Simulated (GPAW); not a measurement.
# A Ga chain with a Sn atom on top of one atom: transmission at several levels, part 2 of 2

How well does a Ga chain with a Sn atom on top of one atom conduct at low bias, and how far do basis and functional move the answer?

GPAW 26.7.0; GPAW LCAO, PAW setups; Landauer transmission from Green's functions with principal layers (ASE), zero bias.

So far, transmission at the Fermi level (one spin): 2.28 in steps 2, 3, 4 and 5.

## Step 8: Smearing 0.025, grid spacing 0.14: width = 0.025 and h = 0.14

Smearing helps the SCF of a metal converge, but it blurs occupations at band edges near the Fermi level. The real-space grid carries density and potential; a coarse one breaks translation symmetry along the lead and scatters electrons that should pass.

This step: GPAW LCAO, PAW setups; Landauer transmission from Green's functions with principal layers (ASE), zero bias (GPAW 26.7.0).

File run.py:

```python
import json
import numpy as np
from ase import Atoms
from ase.transport.calculators import TransportCalculator
from gpaw import GPAW, FermiDirac
from gpaw.lcao.tools import get_lcao_hamiltonian
from scipy.linalg import eigh

# The junction with lead layers at both ends, along the third cell vector
device = Atoms(
    ['Ga', 'Ga', 'Ga', 'Ga', 'Ga', 'Ga', 'Sn', 'Ga', 'Ga', 'Ga', 'Ga', 'Ga'],
    positions=[
        [4.50000, 4.50000, 1.27500],
        [4.50000, 4.50000, 3.82500],
        [4.50000, 4.50000, 6.37500],
        [4.50000, 4.50000, 8.92500],
        [4.50000, 4.50000, 11.47500],
        [4.50000, 4.50000, 14.02500],
        [7.03650, 4.50000, 14.02500],
        [4.50000, 4.50000, 16.57500],
        [4.50000, 4.50000, 19.12500],
        [4.50000, 4.50000, 21.67500],
        [4.50000, 4.50000, 24.22500],
        [4.50000, 4.50000, 26.77500]],
    cell=[[9.0, 0.0, 0.0], [0.0, 9.0, 0.0], [0.0, 0.0, 28.05]],
    pbc=True)

# One principal layer of the lead: the first 3 atoms of the device
lead = Atoms(
    ['Ga', 'Ga', 'Ga'],
    positions=[
        [4.50000, 4.50000, 1.27500],
        [4.50000, 4.50000, 3.82500],
        [4.50000, 4.50000, 6.37500]],
    cell=[[9.0, 0.0, 0.0], [0.0, 9.0, 0.0], [0.0, 0.0, 7.65]],
    pbc=True)

settings = dict(mode='lcao', basis='dzp', xc='PBE', h=0.14,
                occupations=FermiDirac(0.025), maxiter=250,
                mixer=dict(beta=0.1, nmaxold=8, weight=100.0),
                convergence=dict(density=0.0001))
energies = np.arange(-3, 3 + 1e-9, 0.075)
eta = 0.0001
n1, n2 = 1, 1
# k and -k transmit alike, so half of the mesh across the current serves
mesh = [(i, j) for i in range(n1) for j in range(n2) if (i, j) <= (-i % n1, -j % n2)]
weights = np.array([1 if (i, j) == (-i % n1, -j % n2) else 2 for i, j in mesh]) / (n1 * n2)

# [... helper functions left out ...]
fermi_lead = ground_state(lead, (1, 1, 15), 'lead.txt')
fermi_device = ground_state(device, (1, 1, 3), 'device.txt')
# [... loop over the mesh left out, but for ...]
        # Shift the lead onto the potential of the device's first layer
        shift = ((H[:, 0, 0] - H0[:, 0, 0]) / S0[0, 0]).real.mean()
# [...]
kT = 8.617333e-5 * 300
bias = [0.1, 0.2, 0.5, 1.0, 1.5, 2.0]
# [... integrals and printing left out ...]
```

Started as:

```
$ OMP_NUM_THREADS=1 OPENBLAS_NUM_THREADS=1 python run.py
```

Log:

```text
basis functions: device 166, principal layer 39
Fermi level: lead -2.8781 eV, device -2.8338 eV; lead shifted by 0.0222 eV
largest coupling past the next layer 6.04e-05 eV, largest misfit of the first layer 0.064 eV
  E-E_F (eV)   T (one spin)  [channel counts left out]
    -3.000    9.8321e-01
    -2.925    9.8521e-01
    -2.850    9.8695e-01
    -2.775    9.8847e-01
    -2.700    9.8980e-01
    -2.625    9.9096e-01
    -2.550    9.9199e-01
    -2.475    9.9289e-01
    -2.400    9.9368e-01
    -2.325    9.9439e-01
    -2.250    9.9501e-01
    -2.175    9.9557e-01
    -2.100    9.9607e-01
    -2.025    9.9653e-01
    -1.950    9.9695e-01
    -1.875    9.9734e-01
[...]
2.475    1.8501e+00
     2.550    1.8669e+00
     2.625    1.8780e+00
     2.700    1.8848e+00
     2.775    1.8888e+00
     2.850    1.8908e+00
     2.925    1.8917e+00
     3.000    1.8921e+00
conductance at 300 K: 2.3077 G0 a cell; thermopower 0.6225 uV/K
current from the zero-bias T(E) at 0.1 V: 17.84 uA
current from the zero-bias T(E) at 0.2 V: 35.352 uA
current from the zero-bias T(E) at 0.5 V: 76.158 uA
current from the zero-bias T(E) at 1.0 V: 129.26 uA
current from the zero-bias T(E) at 1.5 V: 183.94 uA
current from the zero-bias T(E) at 2.0 V: 236.2 uA
```

Elapsed: 2 min, on 1 thread of Arm Neoverse V1, shared host; peak memory 2.7 GiB.

This step gave:

| Item | Value |
| --- | --- |
| conductance | 2.308 G₀ |
| largest misfit of the first principal layer | 0.06367 eV |
| shift that aligns the lead | 0.02218 eV |
| transmission at the Fermi level (one spin) | 2.320 |

One spin. The transmission, zone mean by energy, zero at the Fermi level:

| energy (eV) | transmission, zone mean |
| --- | --- |
| -3.00 | 0.983 |
| -2.85 | 0.987 |
| -2.70 | 0.990 |
| -2.55 | 0.992 |
| -2.33 | 0.994 |
| -2.17 | 0.996 |
| -2.02 | 0.997 |
| -1.88 | 0.997 |
| -1.73 | 0.998 |
| -1.57 | 0.999 |
| -1.35 | 0.986 |
| -1.20 | 0.997 |
| -1.05 | 0.998 |
| -0.90 | 0.999 |
| -0.75 | 0.999 |
| -0.68 | 0.999 |
| -0.60 | 0.999 |
| -0.38 | 0.953 |
| -0.23 | 0.375 |
| -0.07 | 2.35 |
| 0.00 | 2.32 |
| 0.07 | 2.26 |
| 0.23 | 2.12 |
| 0.38 | 1.99 |
| 0.60 | 1.84 |
| 0.75 | 1.76 |
| 0.90 | 1.69 |
| 1.05 | 1.61 |
| 1.20 | 1.51 |
| 1.35 | 1.41 |
| 1.57 | 1.27 |
| 1.73 | 1.26 |
| 1.88 | 1.35 |
| 2.02 | 1.52 |
| 2.17 | 1.68 |
| 2.33 | 1.79 |
| 2.55 | 1.87 |
| 2.70 | 1.88 |
| 2.85 | 1.89 |
| 3.00 | 1.89 |

Not self-consistent under bias; the bias window is split evenly. Table of current through one cell, from the zero-bias transmission by bias:

| bias (V) | current through one cell, from the zero-bias transmission (μA) |
| --- | --- |
| 0.100 | 17.8 |
| 0.200 | 35.4 |
| 0.500 | 76.2 |
| 1.000 | 129 |
| 1.500 | 184 |
| 2.000 | 236 |

The transmission of the three most open eigenchannels by energy, zero at the Fermi level:

| energy (eV) | channel 1 | channel 2 | channel 3 |
| --- | --- | --- | --- |
| -3.0000 | 0.983 | 3.8e-11 | 0 |
| -2.7750 | 0.988 | 3.7e-11 | 0 |
| -2.4750 | 0.993 | 3.6e-11 | 0 |
| -2.2500 | 0.995 | 3.5e-11 | 0 |
| -2.0250 | 0.997 | 3.4e-11 | 0 |
| -1.7250 | 0.998 | 3.2e-11 | 0 |
| -1.5000 | 0.999 | 3.1e-11 | 0 |
| -1.2750 | 0.995 | 3.0e-11 | 0 |
| -0.9750 | 0.998 | 2.8e-11 | 0 |
| -0.7500 | 0.999 | 2.7e-11 | 0 |
| -0.5250 | 0.998 | 2.5e-11 | 0 |
| -0.2250 | 0.375 | 8.1e-7 | 3.4e-8 |
| 0.0000 | 0.996 | 0.866 | 0.459 |
| 0.2250 | 0.998 | 0.754 | 0.371 |
| 0.5250 | 0.999 | 0.561 | 0.319 |
| 0.7500 | 0.999 | 0.468 | 0.293 |
| 0.9750 | 0.999 | 0.402 | 0.248 |
| 1.2750 | 0.999 | 0.328 | 0.133 |
| 1.5000 | 0.999 | 0.279 | 0.0259 |
| 1.7250 | 0.999 | 0.233 | 0.0237 |
| 2.0250 | 0.999 | 0.354 | 0.171 |
| 2.2500 | 0.999 | 0.619 | 0.125 |
| 2.4750 | 0.999 | 0.769 | 0.0813 |
| 2.7750 | 0.999 | 0.856 | 0.0337 |
| 3.0000 | 0.999 | 0.882 | 0.0105 |

The conductance, 2.31 G₀, lies 1.8 % above that of the dzp run.

## Step 9: Broadening 0.001, density threshold 0.01

The broadening keeps the Green's functions finite; too large a value absorbs electrons where channels are open and leaks them where none are. The Hamiltonian is taken from the last density. The density threshold is one of the tests that end the cycle; the energy must settle too, so a loose value may not be the test that decides.

Edit run.py of step 8 so:

```diff
@@ -37,8 +37,8 @@
 
-settings = dict(mode='lcao', basis='dzp', xc='PBE', h=0.14,
-                occupations=FermiDirac(0.025), maxiter=250,
+settings = dict(mode='lcao', basis='dzp', xc='PBE', h=0.2,
+                occupations=FermiDirac(0.1), maxiter=250,
                 mixer=dict(beta=0.1, nmaxold=8, weight=100.0),
-                convergence=dict(density=0.0001))
+                convergence=dict(density=0.01))
 energies = np.arange(-3, 3 + 1e-9, 0.075)
-eta = 0.0001
+eta = 0.001
 n1, n2 = 1, 1
```

Log:

```text
basis functions: device 166, principal layer 39
Fermi level: lead -2.8506 eV, device -2.7977 eV; lead shifted by -0.0058 eV
largest coupling past the next layer 6.03e-05 eV, largest misfit of the first layer 0.030 eV
  E-E_F (eV)   T (one spin)  [channel counts left out]
    -3.000    9.7877e-01
    -2.925    9.8054e-01
    -2.850    9.8210e-01
    -2.775    9.8347e-01
    -2.700    9.8468e-01
    -2.625    9.8575e-01
    -2.550    9.8671e-01
    -2.475    9.8756e-01
    -2.400    9.8832e-01
    -2.325    9.8899e-01
    -2.250    9.8959e-01
    -2.175    9.9013e-01
    -2.100    9.9062e-01
    -2.025    9.9105e-01
    -1.950    9.9144e-01
    -1.875    9.9180e-01
[...]
2.475    1.8437e+00
     2.550    1.8566e+00
     2.625    1.8648e+00
     2.700    1.8698e+00
     2.775    1.8728e+00
     2.850    1.8746e+00
     2.925    1.8760e+00
     3.000    1.8775e+00
conductance at 300 K: 2.2286 G0 a cell; thermopower -0.6143 uV/K
current from the zero-bias T(E) at 0.1 V: 17.236 uA
current from the zero-bias T(E) at 0.2 V: 34.273 uA
current from the zero-bias T(E) at 0.5 V: 79.894 uA
current from the zero-bias T(E) at 1.0 V: 133.19 uA
current from the zero-bias T(E) at 1.5 V: 187.57 uA
current from the zero-bias T(E) at 2.0 V: 239.48 uA
```

Elapsed: 32 s, on 1 thread; peak memory 0.99 GiB.

The run finished with changed settings (eta = 0.001 and conv = 0.01); it serves as a test.

The two runs compared:

| quantity | this run | sound run | difference |
| --- | --- | --- | --- |
| conductance (G₀) | 2.2286 | 2.2669 | -0.0383 |
| largest coupling past the next principal layer (eV) | 6.030e-5 | 6.030e-5 | 3.2e-11 |
| largest misfit of the first principal layer (eV) | 0.029546 | 0.023118 | 0.00643 |
| shift that aligns the lead (eV) | -0.0058322 | -0.0037787 | -0.00205 |
| transmission at the Fermi level (one spin) | 2.2426 | 2.2802 | -0.0376 |

## Step 10: Outcome

* conductance: 2.27 G₀
* transmission at the Fermi level, mean of the spins: 2.28
* thermopower: about 0 (under 1.5 μV/K)

In the dzp basis the junction conducts 2.27 G₀ at 300 K, with T = 2.28 a spin at the Fermi level; the sz basis reaches that conductance within 10 %. At the Fermi level the three most open eigenchannels pass 1.00, 0.81 and 0.47. Measured against the first run (dzp), the nearest curve is that of dzp-RPBE (r.m.s. 0.11) and the farthest that of sz (0.23). Over the compared runs wall time goes from 23 s (sz) to 46 s (dzp), on a shared host. The geometry was built from estimated bond lengths and not relaxed, so the numbers describe this model structure. The run had no spin polarisation, so a magnetic state, which chains and small molecules with open shells often have, wasn't tested. Spin-orbit coupling is left out, which matters for the heavy atoms here. An evenly spaced straight chain is an idealisation: free chains tend to dimerise, zigzag or, where a band edge lies near the Fermi level, turn magnetic. The currents use the zero-bias T(E) throughout, which holds only while the bias is small against the distance to the nearest feature. The energy step is wider than the thermal energy, so the conductance and thermopower rest on interpolation of T(E).

[Logs are printed without paths, hosts, clocks, repeated set-up lines and the standing remarks that a program may print on its own settings, such as how far it seeks lower states.]

[Hosts, paths, dates, database ids (printed as entryN), source tags and the programs' standing remarks are cut or masked in the printed files.]
